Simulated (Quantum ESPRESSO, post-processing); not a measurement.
# 1T-NiS2, 1 layer: vacuum convergence, part 2 of 2

Which setting serves for 1T-NiS2, 1 layer? The runs below step through one kind of setting.

Quantum ESPRESSO 7.5; plane-wave DFT, PBE, GBRV ultrasoft pseudopotentials.

So far. Step 3 (Electrostatic potential): Inside the slab this potential holds the local part of the pseudopotentials, which can be repulsive at the nuclei; only its value in the vacuum has a meaning of its own. Step 5 (Potential by pp.x): Counted from each run's own zero (the valence top), the vacuum level differs from the first run's by +0 meV.

## Step 6: Self-consistent run: 14 Å of vacuum

The input, c4.in:

```
&control
  prefix = 'c4'
  outdir = './out'
  pseudo_dir = './pseudo'
  calculation = 'scf'
  tprnfor = .true.
/
&system
  ibrav = 0
  nat = 3
  ntyp = 2
  ecutwfc = 40
  ecutrho = 200
  occupations = 'smearing'
  smearing = 'fd'
  degauss = 0.004
/
&electrons
  conv_thr = 1e-07
  mixing_beta = 0.4
  electron_maxstep = 120
  mixing_mode = 'local-TF'
/
ATOMIC_SPECIES
  S   32.0600  s_pbe_v1.4.uspp.F.UPF
  Ni  58.6934  ni_pbe_v1.4.uspp.F.UPF
CELL_PARAMETERS angstrom
  3.35000000000000 0.00000000000000 0.00000000000000
  -1.67500000000000 2.90118510267787 0.00000000000000
  0.00000000000000 0.00000000000000 16.03741273841769
ATOMIC_POSITIONS crystal
  S   0.666666666667 0.333333333333 0.436479381941
  Ni  0.000000000000 0.000000000000 0.500000000000
  S   0.333333333333 0.666666666667 0.563520618059
K_POINTS automatic
  12 12 1 0 0 0
```

Launch:

```sh
OMP_NUM_THREADS=1 mpirun -n 4 pw.x -nk 4 -in c4.in > c4.out
```

What it wrote:

```text
[banner, memory and clock lines left out]
Program PWSCF v.7.5 starts
[...]
Message from routine setup:
[...]
number of electrons       =        30.00
     number of Kohn-Sham states=           19
     kinetic-energy cutoff     =      40.0000  Ry
     charge density cutoff     =     200.0000  Ry
[...]
number of k points=    19  Fermi-Dirac smearing, width (Ry)=  0.0040
[...]
Dense  grid:    50315 G-vectors     FFT dimensions: (  30,  30, 144)
[...]
negative rho (up, down):  8.763E-04 0.000E+00
     Starting wfcs are   21 randomized atomic wfcs
[...]
negative rho (up, down):  3.908E-02 0.000E+00
[...]
estimated scf accuracy    <      49.71208397 Ry
[...]
negative rho (up, down):  2.585E-02 0.000E+00
[...]
estimated scf accuracy    <       0.72245297 Ry
[...]
negative rho (up, down):  1.860E-02 0.000E+00
[...]
estimated scf accuracy    <       0.07875786 Ry
[...]
negative rho (up, down):  2.922E-03 0.000E+00
[...]
estimated scf accuracy    <       0.04504753 Ry
[...]
negative rho (up, down):  1.948E-04 0.000E+00
[...]
estimated scf accuracy    <       0.00389511 Ry
[...]
negative rho (up, down):  1.293E-06 0.000E+00
[...]
estimated scf accuracy    <       0.00272666 Ry
[...]
negative rho (up, down):  2.915E-07 0.000E+00
[...]
estimated scf accuracy    <       0.00166193 Ry
[...]
negative rho (up, down):  7.528E-07 0.000E+00
[...]
estimated scf accuracy    <       0.00131934 Ry
[...]
negative rho (up, down):  1.513E-05 0.000E+00
[...]
estimated scf accuracy    <       0.00050783 Ry
[...]
negative rho (up, down):  7.442E-04 0.000E+00
[...]
estimated scf accuracy    <       0.00031987 Ry
[...]
negative rho (up, down):  7.681E-04 0.000E+00
[...]
estimated scf accuracy    <       0.00001109 Ry
[...]
negative rho (up, down):  8.861E-04 0.000E+00
[...]
estimated scf accuracy    <       0.00000405 Ry
[...]
negative rho (up, down):  8.911E-04 0.000E+00
[...]
estimated scf accuracy    <       0.00000200 Ry
[...]
negative rho (up, down):  8.948E-04 0.000E+00
[...]
estimated scf accuracy    <       0.00000022 Ry
[...]
negative rho (up, down):  8.991E-04 0.000E+00
[...]
the Fermi energy is    -0.6941 ev
!    total energy              =    -391.50149293 Ry
     estimated scf accuracy    <       0.00000001 Ry
     smearing contrib. (-TS)   =      -0.00006794 Ry
     internal energy E=F+TS    =    -391.50142499 Ry
[...]
one-electron contribution =   -1391.04012619 Ry
     hartree contribution      =     696.69521360 Ry
     xc contribution           =     -52.50218914 Ry
     ewald contribution        =     355.34567675 Ry
     convergence has been achieved in  15 iterations
     negative rho (up, down):  8.991E-04 0.000E+00
[...]
Total force =     0.111090     Total SCF correction =     0.000184
[...]
```

It took 33 s on 4 MPI ranks of Arm Neoverse N1, shared host; peak memory 0.43 GiB; 2.2 min of CPU time.

Numbers from this step:

| Item | Value |
| --- | --- |
| Fermi energy | -0.6941 eV |
| valence top, on the run's zero | -0.9539 eV |
| conduction bottom, on the run's zero | -0.4681 eV |
| gap by band count | 0.4858 eV |

The program's own clock; routines nest. Time by routine:

```tsv
routine	wall time (s)	calls
PWSCF	31.94	1
electrons	30.18	1
c_bands	15.87	15
cegterg	14.07	75
h_psi	11.09	393
fftw	10.26	9189
vloc_psi	9.5	393
mix_rho	6.14	15
sum_band	4.69	15
ffts	3.46	1753
newd	2.37	16
v_of_rho	1.21	16
init_run	1.13	1
calbec	1.09	488
```

## Step 7: Potential by pp.x

The input, c4.pot.in:

```
&inputpp
  prefix = 'c4'
  outdir = './out'
  filplot = 'c4.pot.dat'
  plot_num = 11
/
```

Launch:

```sh
OMP_NUM_THREADS=1 mpirun -n 4 pp.x -in c4.pot.in > c4.pot.out
```

Run time: 1.2 s. Hardware: 4 MPI ranks; peak memory 0.1 GiB; 4.4 s of CPU time.

This step gave:

* potential in the middle of the vacuum, over the valence top: 5.555 eV

Counted from each run's own zero (the valence top), the vacuum level differs from the first run's by -0 meV.

## Step 8: Ground state: 12 Å of vacuum

c6.in is the input of step 6 with these lines changed:

```diff
@@ -1,3 +1,3 @@
 &control
-  prefix = 'c4'
+  prefix = 'c6'
   outdir = './out'
@@ -29,7 +29,7 @@
   -1.67500000000000 2.90118510267787 0.00000000000000
-  0.00000000000000 0.00000000000000 16.03741273841769
+  0.00000000000000 0.00000000000000 14.03741273841769
 ATOMIC_POSITIONS crystal
-  S   0.666666666667 0.333333333333 0.436479381941
+  S   0.666666666667 0.333333333333 0.427429193100
   Ni  0.000000000000 0.000000000000 0.500000000000
-  S   0.333333333333 0.666666666667 0.563520618059
+  S   0.333333333333 0.666666666667 0.572570806900
 K_POINTS automatic
```

Launch:

```sh
OMP_NUM_THREADS=1 mpirun -n 4 pw.x -nk 4 -in c6.in > c6.out
```

What it wrote:

```text
[banner, memory and clock lines left out]
Program PWSCF v.7.5 starts
[...]
Message from routine setup:
[...]
number of electrons       =        30.00
     number of Kohn-Sham states=           19
     kinetic-energy cutoff     =      40.0000  Ry
     charge density cutoff     =     200.0000  Ry
[...]
number of k points=    19  Fermi-Dirac smearing, width (Ry)=  0.0040
[...]
Dense  grid:    44045 G-vectors     FFT dimensions: (  30,  30, 120)
[...]
negative rho (up, down):  6.649E-04 0.000E+00
     Starting wfcs are   21 randomized atomic wfcs
[...]
negative rho (up, down):  3.097E-02 0.000E+00
[...]
estimated scf accuracy    <      49.13101026 Ry
[...]
negative rho (up, down):  1.900E-02 0.000E+00
[...]
estimated scf accuracy    <       0.71562426 Ry
[...]
negative rho (up, down):  1.203E-02 0.000E+00
[...]
estimated scf accuracy    <       0.07716082 Ry
[...]
negative rho (up, down):  2.689E-04 0.000E+00
[...]
estimated scf accuracy    <       0.04312459 Ry
[...]
negative rho (up, down):  1.486E-06 0.000E+00
[...]
estimated scf accuracy    <       0.00378335 Ry
[...]
negative rho (up, down):  1.230E-07 0.000E+00
[...]
estimated scf accuracy    <       0.00259750 Ry
[...]
negative rho (up, down):  1.914E-07 0.000E+00
[...]
estimated scf accuracy    <       0.00153435 Ry
[...]
negative rho (up, down):  1.119E-05 0.000E+00
[...]
estimated scf accuracy    <       0.00104022 Ry
[...]
negative rho (up, down):  3.556E-05 0.000E+00
[...]
estimated scf accuracy    <       0.00016707 Ry
[...]
negative rho (up, down):  5.235E-04 0.000E+00
[...]
estimated scf accuracy    <       0.00014180 Ry
[...]
negative rho (up, down):  5.737E-04 0.000E+00
[...]
estimated scf accuracy    <       0.00000325 Ry
[...]
negative rho (up, down):  6.552E-04 0.000E+00
[...]
estimated scf accuracy    <       0.00000134 Ry
[...]
negative rho (up, down):  6.693E-04 0.000E+00
[...]
estimated scf accuracy    <       0.00000123 Ry
[...]
negative rho (up, down):  6.759E-04 0.000E+00
[...]
estimated scf accuracy    <       0.00000011 Ry
[...]
negative rho (up, down):  6.796E-04 0.000E+00
[...]
the Fermi energy is    -0.0383 ev
!    total energy              =    -391.50149685 Ry
     estimated scf accuracy    <          2.9E-09 Ry
     smearing contrib. (-TS)   =      -0.00006788 Ry
     internal energy E=F+TS    =    -391.50142897 Ry
[...]
one-electron contribution =   -1191.76229653 Ry
     hartree contribution      =     597.77817855 Ry
     xc contribution           =     -52.50208246 Ry
     ewald contribution        =     254.98477147 Ry
     convergence has been achieved in  15 iterations
     negative rho (up, down):  6.796E-04 0.000E+00
[...]
Total force =     0.110946     Total SCF correction =     0.000088
[...]
```

Run time: 28 s. Hardware: 4 MPI ranks; peak memory 0.41 GiB.

This step gave:

| Property | Result |
| --- | --- |
| energy at zero smearing | -5326.6488 eV |
| Fermi energy | -0.0383 eV |
| valence top, on the run's zero | -0.2982 eV |
| conduction bottom, on the run's zero | 0.1878 eV |
| gap by band count | 0.4859 eV |

The program's own clock; routines nest. Time by routine:

```tsv
routine	wall time (s)	calls
PWSCF	27.42	1
electrons	25.83	1
c_bands	14.3	15
cegterg	13.05	75
h_psi	10.32	426
fftw	9.6	9365
vloc_psi	8.86	426
mix_rho	5.57	15
sum_band	3.66	15
ffts	3.32	1725
newd	1.37	16
init_run	1.08	1
v_of_rho	1	16
calbec	0.98	521
```

## Step 9: Potential by pp.x

The input, c6.pot.in:

```
&inputpp
  prefix = 'c6'
  outdir = './out'
  filplot = 'c6.pot.dat'
  plot_num = 11
/
```

Launch:

```sh
OMP_NUM_THREADS=1 mpirun -n 4 pp.x -in c6.pot.in > c6.pot.out
```

It took 1.2 s on 4 MPI ranks; peak memory 0.1 GiB; 4.2 s of CPU time.

Counted from each run's own zero (the valence top), the vacuum level differs from the first run's by -1 meV.

## Step 10: Self-consistent run: 10 Å of vacuum

c8.in is the input of step 8 with these lines changed:

```diff
@@ -1,3 +1,3 @@
 &control
-  prefix = 'c6'
+  prefix = 'c8'
   outdir = './out'
@@ -29,7 +29,7 @@
   -1.67500000000000 2.90118510267787 0.00000000000000
-  0.00000000000000 0.00000000000000 14.03741273841769
+  0.00000000000000 0.00000000000000 12.03741273841769
 ATOMIC_POSITIONS crystal
-  S   0.666666666667 0.333333333333 0.427429193100
+  S   0.666666666667 0.333333333333 0.415371650757
   Ni  0.000000000000 0.000000000000 0.500000000000
-  S   0.333333333333 0.666666666667 0.572570806900
+  S   0.333333333333 0.666666666667 0.584628349243
 K_POINTS automatic
```

Launch:

```sh
OMP_NUM_THREADS=1 mpirun -n 4 pw.x -nk 4 -in c8.in > c8.out
```

What it wrote:

```text
[banner, memory and clock lines left out]
Program PWSCF v.7.5 starts
[...]
Message from routine setup:
[...]
number of electrons       =        30.00
     number of Kohn-Sham states=           19
     kinetic-energy cutoff     =      40.0000  Ry
     charge density cutoff     =     200.0000  Ry
[...]
number of k points=    19  Fermi-Dirac smearing, width (Ry)=  0.0040
[...]
Dense  grid:    37801 G-vectors     FFT dimensions: (  30,  30, 108)
[...]
negative rho (up, down):  3.949E-04 0.000E+00
     Starting wfcs are   21 randomized atomic wfcs
[...]
negative rho (up, down):  1.810E-02 0.000E+00
[...]
estimated scf accuracy    <      48.70002834 Ry
[...]
negative rho (up, down):  8.592E-03 0.000E+00
[...]
estimated scf accuracy    <       0.70647719 Ry
[...]
negative rho (up, down):  3.790E-03 0.000E+00
[...]
estimated scf accuracy    <       0.07759770 Ry
[...]
negative rho (up, down):  4.343E-07 0.000E+00
[...]
estimated scf accuracy    <       0.04446712 Ry
[...]
estimated scf accuracy    <       0.00450826 Ry
[...]
negative rho (up, down):  1.046E-07 0.000E+00
[...]
estimated scf accuracy    <       0.00300376 Ry
[...]
negative rho (up, down):  1.039E-07 0.000E+00
[...]
estimated scf accuracy    <       0.00123014 Ry
[...]
negative rho (up, down):  2.851E-05 0.000E+00
[...]
estimated scf accuracy    <       0.00057799 Ry
[...]
negative rho (up, down):  5.310E-05 0.000E+00
[...]
estimated scf accuracy    <       0.00006707 Ry
[...]
negative rho (up, down):  3.650E-04 0.000E+00
[...]
estimated scf accuracy    <       0.00005032 Ry
[...]
negative rho (up, down):  3.601E-04 0.000E+00
[...]
estimated scf accuracy    <       0.00000975 Ry
[...]
negative rho (up, down):  4.207E-04 0.000E+00
[...]
estimated scf accuracy    <       0.00000039 Ry
[...]
negative rho (up, down):  4.216E-04 0.000E+00
[...]
estimated scf accuracy    <       0.00000011 Ry
[...]
negative rho (up, down):  4.234E-04 0.000E+00
[...]
the Fermi energy is     0.8359 ev
!    total energy              =    -391.50148849 Ry
     estimated scf accuracy    <       0.00000006 Ry
     smearing contrib. (-TS)   =      -0.00006786 Ry
     internal energy E=F+TS    =    -391.50142063 Ry
[...]
one-electron contribution =    -994.47161370 Ry
     hartree contribution      =     500.09341848 Ry
     xc contribution           =     -52.50170888 Ry
     ewald contribution        =     155.37848347 Ry
     convergence has been achieved in  14 iterations
     negative rho (up, down):  4.234E-04 0.000E+00
[...]
Total force =     0.111098     Total SCF correction =     0.000247
[...]
```

It took 22 s on 4 MPI ranks; peak memory 0.38 GiB.

Numbers from this step:

```
free energy                          : -5326.6491 eV
energy at zero smearing              : -5326.6486 eV
Fermi energy                         : 0.8359 eV
valence top, on the run's zero       : 0.5760 eV
conduction bottom, on the run's zero : 1.062 eV
gap by band count                    : 0.4860 eV
```

The program's own clock; routines nest. Time by routine:

```tsv
routine	wall time (s)	calls
PWSCF	21.12	1
electrons	19.68	1
c_bands	10.79	14
cegterg	9.61	70
h_psi	7.45	382
fftw	6.8	8626
vloc_psi	6.31	382
mix_rho	4.11	14
sum_band	2.84	14
ffts	2.27	1622
newd	1.11	15
init_run	0.95	1
v_of_rho	0.89	15
calbec	0.77	472
```

## Step 11: Potential by pp.x

The input, c8.pot.in:

```
&inputpp
  prefix = 'c8'
  outdir = './out'
  filplot = 'c8.pot.dat'
  plot_num = 11
/
```

Launch:

```sh
OMP_NUM_THREADS=1 mpirun -n 4 pp.x -in c8.pot.in > c8.pot.out
```

The job ended after 1.2 s (4 MPI ranks; peak memory 0.1 GiB).

Numbers from this step:

| Quantity | Value |
| --- | --- |
| potential in the middle of the vacuum, over the valence top | 5.554 eV |

Counted from each run's own zero (the valence top), the vacuum level differs from the first run's by -2 meV.

## Step 12: Ground state: 8 Å of vacuum

c10.in is the input of step 10 with these lines changed:

```diff
@@ -1,3 +1,3 @@
 &control
-  prefix = 'c8'
+  prefix = 'c10'
   outdir = './out'
@@ -29,7 +29,7 @@
   -1.67500000000000 2.90118510267787 0.00000000000000
-  0.00000000000000 0.00000000000000 12.03741273841769
+  0.00000000000000 0.00000000000000 10.03741273841769
 ATOMIC_POSITIONS crystal
-  S   0.666666666667 0.333333333333 0.415371650757
+  S   0.666666666667 0.333333333333 0.398509068447
   Ni  0.000000000000 0.000000000000 0.500000000000
-  S   0.333333333333 0.666666666667 0.584628349243
+  S   0.333333333333 0.666666666667 0.601490931553
 K_POINTS automatic
```

Launch:

```sh
OMP_NUM_THREADS=1 mpirun -n 4 pw.x -nk 4 -in c10.in > c10.out
```

What it wrote:

```text
[banner, memory and clock lines left out]
Program PWSCF v.7.5 starts
[...]
Message from routine setup:
[...]
number of electrons       =        30.00
     number of Kohn-Sham states=           19
     kinetic-energy cutoff     =      40.0000  Ry
     charge density cutoff     =     200.0000  Ry
[...]
number of k points=    19  Fermi-Dirac smearing, width (Ry)=  0.0040
[...]
Dense  grid:    31495 G-vectors     FFT dimensions: (  30,  30,  90)
[...]
negative rho (up, down):  8.764E-05 0.000E+00
     Starting wfcs are   21 randomized atomic wfcs
[...]
negative rho (up, down):  1.633E-03 0.000E+00
[...]
estimated scf accuracy    <      47.06160016 Ry
[...]
negative rho (up, down):  2.977E-04 0.000E+00
[...]
estimated scf accuracy    <       0.59622427 Ry
[...]
negative rho (up, down):  3.795E-05 0.000E+00
[...]
estimated scf accuracy    <       0.07231071 Ry
[...]
estimated scf accuracy    <       0.03329638 Ry
[...]
estimated scf accuracy    <       0.00370210 Ry
[...]
estimated scf accuracy    <       0.00244866 Ry
[...]
negative rho (up, down):  1.270E-06 0.000E+00
[...]
estimated scf accuracy    <       0.00055458 Ry
[...]
negative rho (up, down):  6.475E-06 0.000E+00
[...]
estimated scf accuracy    <       0.00007189 Ry
[...]
negative rho (up, down):  9.896E-05 0.000E+00
[...]
estimated scf accuracy    <       0.00002740 Ry
[...]
negative rho (up, down):  1.057E-04 0.000E+00
[...]
estimated scf accuracy    <       0.00003054 Ry
[...]
negative rho (up, down):  1.124E-04 0.000E+00
[...]
estimated scf accuracy    <       0.00000024 Ry
[...]
negative rho (up, down):  1.177E-04 0.000E+00
[...]
estimated scf accuracy    <       0.00000023 Ry
[...]
negative rho (up, down):  1.205E-04 0.000E+00
[...]
the Fermi energy is     2.0631 ev
!    total energy              =    -391.50142300 Ry
     estimated scf accuracy    <          2.7E-09 Ry
     smearing contrib. (-TS)   =      -0.00006852 Ry
     internal energy E=F+TS    =    -391.50135448 Ry
[...]
one-electron contribution =    -800.37737151 Ry
     hartree contribution      =     404.40052774 Ry
     xc contribution           =     -52.50240483 Ry
     ewald contribution        =      56.97789413 Ry
     convergence has been achieved in  13 iterations
     negative rho (up, down):  1.205E-04 0.000E+00
[...]
Total force =     0.111031     Total SCF correction =     0.000064
[...]
```

Wall time 16 s (4 MPI ranks); peak memory 0.35 GiB.

Read from the output:

| Property | Result |
| --- | --- |
| free energy | -5326.6482 eV |
| energy at zero smearing | -5326.6478 eV |
| Fermi energy | 2.063 eV |
| valence top, on the run's zero | 1.804 eV |
| conduction bottom, on the run's zero | 2.289 eV |
| gap by band count | 0.4849 eV |

The program's own clock; routines nest. Time by routine:

```tsv
routine	wall time (s)	calls
PWSCF	15.69	1
electrons	14.41	1
c_bands	8.19	13
cegterg	7.16	65
h_psi	5.47	331
fftw	4.91	8097
vloc_psi	4.61	331
mix_rho	2.69	13
sum_band	2.08	13
ffts	1.36	1383
init_run	0.86	1
newd	0.86	14
v_of_rho	0.66	14
calbec	0.59	416
```

## Step 13: Potential by pp.x

The input, c10.pot.in:

```
&inputpp
  prefix = 'c10'
  outdir = './out'
  filplot = 'c10.pot.dat'
  plot_num = 11
/
```

Launch:

```sh
OMP_NUM_THREADS=1 mpirun -n 4 pp.x -in c10.pot.in > c10.pot.out
```

It took 1.2 s on 4 MPI ranks; peak memory 0.1 GiB; 3.4 s of CPU time.

Read from the output:

```
potential in the middle of the vacuum, over the valence top : 5.541 eV
```

Counted from each run's own zero (the valence top), the vacuum level differs from the first run's by -15 meV.

## Step 14: The series side by side

All levels:

```tsv
level	vacuum level over the valence top (eV)	its change from the first (meV)	energy from the first (meV an atom)	SCF iterations	wall time (s)	peak memory (GiB)	CPU time (s)
24 Å of vacuum	5.556	0	0	17	60.1	0.59	239.8
18 Å of vacuum	5.556	0.1092	-0.04349	15	42.1	0.48	167.6
14 Å of vacuum	5.555	-0.1803	-0.04789	15	32.57	0.43	129.6
12 Å of vacuum	5.555	-0.5922	-0.06581	15	28.06	0.41	111.7
10 Å of vacuum	5.554	-2.041	-0.02794	14	21.76	0.38	85.92
8 Å of vacuum	5.541	-14.69	0.2706	13	16.29	0.35	64.71
```

## Step 15: Outcome

```yaml
vacuum_level_over_the_valence_top_24_a_of_vacuum: 5.556 eV
cheapest_step_of_the_main_series_that_with_all_steps_before_it_keeps_the_vacuum_level_within_20_mev_of_the_first: 8 Å of vacuum: -15 meV, 65 s of CPU time against 4 min
setting_with_the_largest_shift_of_the_level: 8 Å of vacuum: -15 meV
```

What this shows: The cheapest step of the main series that, with all steps before it, keeps the vacuum level within 20 meV of the first is 8 Å of vacuum: -15 meV, 65 s of CPU time against 4 min. Over the series the energy moves by up to 0.271 meV an atom and the vacuum level by up to 15 meV. The level is read in the middle of the vacuum, where a short gap still holds the tails of both faces. The times come from a shared host and are rough. Peak memory is sampled during the run and can miss the peak. The geometry is as built, not relaxed.

[Logs are printed without paths, hosts, clocks, repeated set-up lines and the standing remarks that a program may print on its own settings, such as how far it seeks lower states.]

[Hosts, paths, dates, database ids (printed as entryN), source tags and the programs' standing remarks are cut or masked in the printed files.]

[Maps of the electrostatic potential energy from the unnamed code leave out the sawtooth potential of an applied field or a dipole correction, so their vacuum need not be flat; planar profiles and work functions include it.]
